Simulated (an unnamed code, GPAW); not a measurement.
# 1T-SrBrI 3 layers, AA: work function by functional and basis, part 2 of 3

How far do functional and basis move the work function of 1T-SrBrI 3 layers, AA? Where a layer proves gapped, the work function hangs on where the smearing puts the Fermi level, and the band edges take its place.

GPAW 26.7.0 and the unnamed code; unnamed-code plane waves; layer without images along its normal, relaxation of atoms and in-plane cell, with D3(BJ) dispersion (the session's first sound run).

So far, upper work function (eV): step 3 (plane waves, PBE) 4.04; step 4 (GPAW, PAW setups) 4.10; step 5 (RPBE) 3.93.

### Step 6. Self-consistent run: xc = "vdW-DF2"

The same geometry under vdW-DF2, to see how far the functional moves the levels against the vacuum (the van der Waals functionals take revPBE setups).

File run.py:

```python
import json
import numpy as np
from ase import Atoms
from gpaw import GPAW, PW

slab = Atoms(
    ['I', 'Sr', 'Br', 'I', 'Sr', 'Br', 'I', 'Sr', 'Br'],
    positions=[
        [2.31497, 1.33655, 9.00000],
        [-0.00000, 0.00000, 10.88301],
        [0.00000, 2.67310, 12.38657],
        [2.31497, 1.33655, 15.52612],
        [0.00000, -0.00000, 17.40144],
        [0.00000, 2.67310, 18.90245],
        [2.31497, 1.33655, 22.04179],
        [0.00000, -0.00000, 23.92057],
        [0.00000, 2.67310, 25.43755]],
    cell=[[4.62995, 0.0, 0.0], [-2.31497, 4.00965, 0.0], [0.0, 0.0, 34.4375]],
    pbc=[True, True, False])

slab.calc = GPAW(mode=PW(400), xc='vdW-DF2', kpts={'size': (9, 9, 1), 'gamma': True},
                 occupations={'name': 'fermi-dirac', 'width': 0.05}, nbands='140%',
                 convergence={'density': 1e-05}, maxiter=200,
                 poissonsolver={'dipolelayer': 'xy'},
                 symmetry={'tolerance': 1e-3}, txt='slab.txt')
result = {}
energy = slab.get_potential_energy()
fermi = slab.calc.get_fermi_level()
v = slab.calc.get_electrostatic_potential().mean((0, 1)) - fermi
n = slab.calc.get_pseudo_density().mean((0, 1))
L = slab.cell[2, 2]
z = np.arange(len(v)) * L / len(v)
low, high = slab.positions[:, 2].min(), slab.positions[:, 2].max()
below, above = np.interp([low - 6.8, high + 6.8], z, v)
slopes = [np.interp(x, z, np.gradient(v, z)) for x in (low - 6.8, high + 6.8)]
eps = np.array([[slab.calc.get_eigenvalues(k, s) for k in range(len(slab.calc.get_ibz_k_points()))]
                for s in range(slab.calc.get_number_of_spins())]) - fermi
top, bottom = eps[eps < 0].max(), eps[eps > 0].min()
dipole = slab.get_dipole_moment()[2]
print(f'energy {energy:.4f} eV, Fermi level {fermi:.4f} eV, dipole {dipole:.5f} e A')
print(f'potential 6.8 A off the faces, from the Fermi level: lower {below:.4f} eV, upper {above:.4f} eV')
print(f'slope of the potential there: lower {slopes[0]:.5f}, upper {slopes[1]:.5f} eV/A')
print(f'nearest levels on the mesh: {top:.4f} and {bottom:.4f} eV')
print('magnetic moment', round(slab.get_magnetic_moment(), 3))
result.update(energy=energy, fermi=fermi, dipole=dipole, below=below, above=above, slopes=slopes, edges=[top, bottom],
              z=z.tolist(), v=v.tolist(), n=n.tolist(), positions=slab.positions.tolist(),
              forces=slab.get_forces(apply_constraint=False).tolist(), moments=slab.get_magnetic_moments().tolist())
json.dump(result, open('result.json', 'w'))
```

On the command line:

```bash
OMP_NUM_THREADS=1 OPENBLAS_NUM_THREADS=1 python run.py
```

Numbers from this step:

```yaml
dipole_along_the_normal: 0.1100 e·Å
levels_nearest_the_fermi_level_on_the_mesh: -1.115, 1.777 eV from the Fermi level
upper_work_function: 5.093 eV
lower_work_function: 6.161 eV
upper_ionisation_energy: 6.208 eV
```

The electrostatic potential energy of an electron (without an applied field's), less the Fermi level, planar mean oscillates, so the rows of the table below give means over windows of 1 Å about each position, cut where the curve ends. Its maxima inside the range that stand out by 2 % of the span (Å: eV): 0.5: 6.16, 9.9: -0.813, 11.7: -2.63, 13.9: 5.05, 16.5: -1.21, 18.2: -2.97, 20.3: 4.68, 23.0: -1.60, 24.8: -3.19. Its minima: 9.0: -10.2, 10.9: -9.04, 12.4: -7.25, 15.5: -10.5, 17.4: -9.39, 18.8: -7.62, 22.1: -11.0, 23.9: -9.75, 25.4: -7.94.

The electrostatic potential energy of an electron (without an applied field's), less the Fermi level, planar mean by z; means over each step:

z (Å), electrostatic potential energy of an electron (without an applied field's), less the Fermi level, planar mean (eV) and a bar from the least value:
```
        0        6.0 ##############################
        1        6.2 ##############################
        2        6.2 ##############################
        3        6.2 ##############################
        4        6.2 ##############################
        5        6.2 ##############################
        6        6.1 ##############################
        7        6.0 ##############################
        8        3.0 #######################
        9       -7.4 #
       10       -2.3 ############
       11       -6.9 ##
       12       -4.8 #######
       13        0.3 ##################
       14        4.7 ###########################
       15       -3.0 ###########
       16       -5.5 #####
       17       -5.5 #####
       18       -5.0 ######
       19       -5.0 ######
       20        3.6 #########################
       21        2.5 ######################
       22       -8.1 
       23       -3.0 ###########
       24       -7.7 #
       25       -5.3 ######
       26       -0.9 ###############
       27        4.7 ###########################
       28        5.1 ############################
       29        5.1 ############################
       30        5.1 ############################
       31        5.1 ############################
       32        5.1 ############################
       33        5.1 ############################
       34        5.2 ############################
```

The highest filled level lies 1.12 eV under the Fermi level, so the ionisation energy from the upper face is 5.093 + 1.12 = 6.208 eV, against 6.010 eV in the base run. The gap on the mesh falls from 3.75 to 2.89 eV, more than a change of this kind should bring; an empty state of the vacuum under the conduction band is the likely cause.

### Step 7. Real-space grid: mode = "fd"

A real-space grid is a second complete basis, so it checks the plane-wave result.

Changes to run.py since step 6:

```diff
@@ -3,3 +3,3 @@
 from ase import Atoms
-from gpaw import GPAW, PW
+from gpaw import GPAW
 
@@ -20,3 +20,3 @@
 
-slab.calc = GPAW(mode=PW(400), xc='vdW-DF2', kpts={'size': (9, 9, 1), 'gamma': True},
+slab.calc = GPAW(mode='fd', h=0.18, xc='PBE', kpts={'size': (9, 9, 1), 'gamma': True},
                  occupations={'name': 'fermi-dirac', 'width': 0.05}, nbands='140%',
```

This step gave:

```yaml
dipole_along_the_normal: 0.1022 e·Å
levels_nearest_the_fermi_level_on_the_mesh: -1.933, 1.821 eV from the Fermi level
upper_work_function: 4.077 eV
lower_work_function: 5.073 eV
upper_ionisation_energy: 6.010 eV
```

The electrostatic potential energy of an electron (without an applied field's), less the Fermi level, planar mean oscillates, so the rows of the table below give means over windows of 1 Å about each position, cut where the curve ends. Its maxima inside the range that stand out by 2 % of the span (Å: eV): 3.7: 5.07, 10.0: -1.51, 11.7: -3.44, 13.9: 4.09, 16.5: -1.94, 18.1: -3.84, 20.4: 3.74, 23.0: -2.25, 24.7: -3.97. Its minima: 9.1: -11.0, 10.9: -9.67, 12.4: -8.11, 15.5: -11.4, 17.5: -9.90, 18.8: -8.44, 22.1: -11.8, 23.9: -10.3, 25.4: -8.72.

The electrostatic potential energy of an electron (without an applied field's), less the Fermi level, planar mean by z; means over each step:

```
z (Å)  electrostatic potential energy of an electron (without an applied field's), less the Fermi level, planar mean (eV)
    0                                                                                                                5.03
    1                                                                                                                5.07
    2                                                                                                                5.07
    3                                                                                                                5.07
    4                                                                                                                5.07
    5                                                                                                                5.07
    6                                                                                                                5.07
    7                                                                                                                4.90
    8                                                                                                                2.08
    9                                                                                                               -8.23
   10                                                                                                               -2.97
   11                                                                                                               -7.65
   12                                                                                                               -5.55
   13                                                                                                              -0.667
   14                                                                                                                3.72
   15                                                                                                               -3.79
   16                                                                                                               -6.24
   17                                                                                                               -6.20
   18                                                                                                               -5.77
   19                                                                                                               -5.78
   20                                                                                                                2.69
   21                                                                                                                1.60
   22                                                                                                               -8.83
   23                                                                                                               -3.73
   24                                                                                                               -8.34
   25                                                                                                               -5.98
   26                                                                                                               -1.81
   27                                                                                                                3.72
   28                                                                                                                4.06
   29                                                                                                                4.08
   30                                                                                                                4.08
   31                                                                                                                4.08
   32                                                                                                                4.08
   33                                                                                                                4.08
   34                                                                                                                4.08
```

The highest filled level lies 1.93 eV under the Fermi level, so the ionisation energy from the upper face is 4.077 + 1.93 = 6.010 eV, against 6.010 eV in the base run.

### Step 8. The ladder

Results by setting:

```
no.         run  upper ionisation energy (eV)
  1          pw                         6.010
  2  optPBE vdW                         6.151
  3        RPBE                         5.930
  4     vdW DF2                         6.208
  5          fd                         6.010
```

### Step 9. A second plane-wave code

A second program with its own datasets checks the number independently.

This step: unnamed-code plane waves; slab in vacuum with a dipole correction (unnamed code).

File input.yaml:

```yaml
crystal:
  lattice:
    - [4.6299454112, 0.0, 0.0]
    - [-2.3149727056, 4.0096503442, 0.0]
    - [0.0, 0.0, 59.5428243263]
  atoms:
    - { symbol: I, position: [0.6666666667, 0.3333333333, 0.1630911634] }
    - { symbol: Sr, position: [0.0, 0.0, 0.1947156466] }
    - { symbol: Br, position: [0.3333333333, 0.6666666667, 0.2199673466] }
    - { symbol: I, position: [0.6666666667, 0.3333333333, 0.2726949625] }
    - { symbol: Sr, position: [0.0, 0.0, 0.3041903093] }
    - { symbol: Br, position: [0.3333333333, 0.6666666667, 0.3293991591] }
    - { symbol: I, position: [0.6666666667, 0.3333333333, 0.3821232103] }
    - { symbol: Sr, position: [0.0, 0.0, 0.4136767587] }
    - { symbol: Br, position: [0.3333333333, 0.6666666667, 0.4391537851] }
kpoints:
  mp_grid: { grid: [9, 9, 1] }
hamiltonian:
  xc: pbe
scf:
  occupations: { method: fermi_dirac, width: 0.05 }
efield:
  axis: 3
  dipole_correction: true
  ramp_width: 0.05
output:
  forces: true
  write_potential: true
  write_density: true
  volumetric_format: npy
  elf: true
```

On the command line:

```bash
dft run input.yaml --threads 4 --pin off --max-ram 8192MiB --backend cpu --events-out ev --progress --plain --runs-dir out
```

The job ended after 20 s (4 threads; peak memory 2.1 GiB; 75 s of CPU time).

This step gave:

```yaml
free_energy: -41538.1768 eV
gap_by_band_count: 3.742 eV
gap_on_the_k_mesh: 3.742 eV
upper_work_function: 4.147 eV
lower_work_function: 5.132 eV
dipole_along_the_normal: 0.1011 e·Å
dipole_field: 0.01655 V/Å
vacuum_level_above: 2.782 eV
vacuum_level_below: 3.767 eV
```

The electrostatic potential energy of an electron (with the applied field's), less the Fermi level, planar mean oscillates, so the rows of the table below give means over windows of 2 Å about each position, cut where the curve ends. Its maxima inside the range that stand out by 2 % of the span (Å: eV): 12.4: -3.55, 14.6: 4.15, 18.9: -3.92, 21.1: 3.81, 25.5: -4.11. Its minima: 11.6: -11.2, 13.0: -6.11, 18.2: -11.5, 19.5: -6.47, 24.7: -11.7, 26.1: -6.73.

Table of electrostatic potential energy of an electron (with the applied field's), less the Fermi level, planar mean by z; means over each step:

z (Å), electrostatic potential energy of an electron (with the applied field's), less the Fermi level, planar mean (eV) and a bar from the least value:
```
        0        5.1 ##############################
        2        5.1 ##############################
        4        5.1 ##############################
        6        5.1 ##############################
        8        4.3 ############################
       10       -1.1 ###############
       12       -6.9 
       14        0.7 ###################
       16       -0.2 #################
       18       -6.4 #
       20       -2.0 ############
       22        1.0 ####################
       24       -5.9 ##
       26       -4.5 ######
       28        3.8 ###########################
       30        4.1 ############################
       32        4.1 ############################
       34        4.1 ############################
       36        4.1 ############################
       38        4.1 ############################
       40        4.1 ############################
       42        4.1 ############################
       44        4.1 ############################
       46        4.2 ############################
       48        4.7 #############################
       50        5.1 ##############################
       52        5.1 ##############################
       54        5.1 ##############################
       56        5.1 ##############################
       58        5.1 ##############################
```

(Continued in part 3 of 3.)

[Logs are printed without paths, hosts, clocks, repeated set-up lines and the standing remarks that a program may print on its own settings, such as how far it seeks lower states.]

[Hosts, paths, dates, database ids (printed as entryN), source tags and the programs' standing remarks are cut or masked in the printed files.]
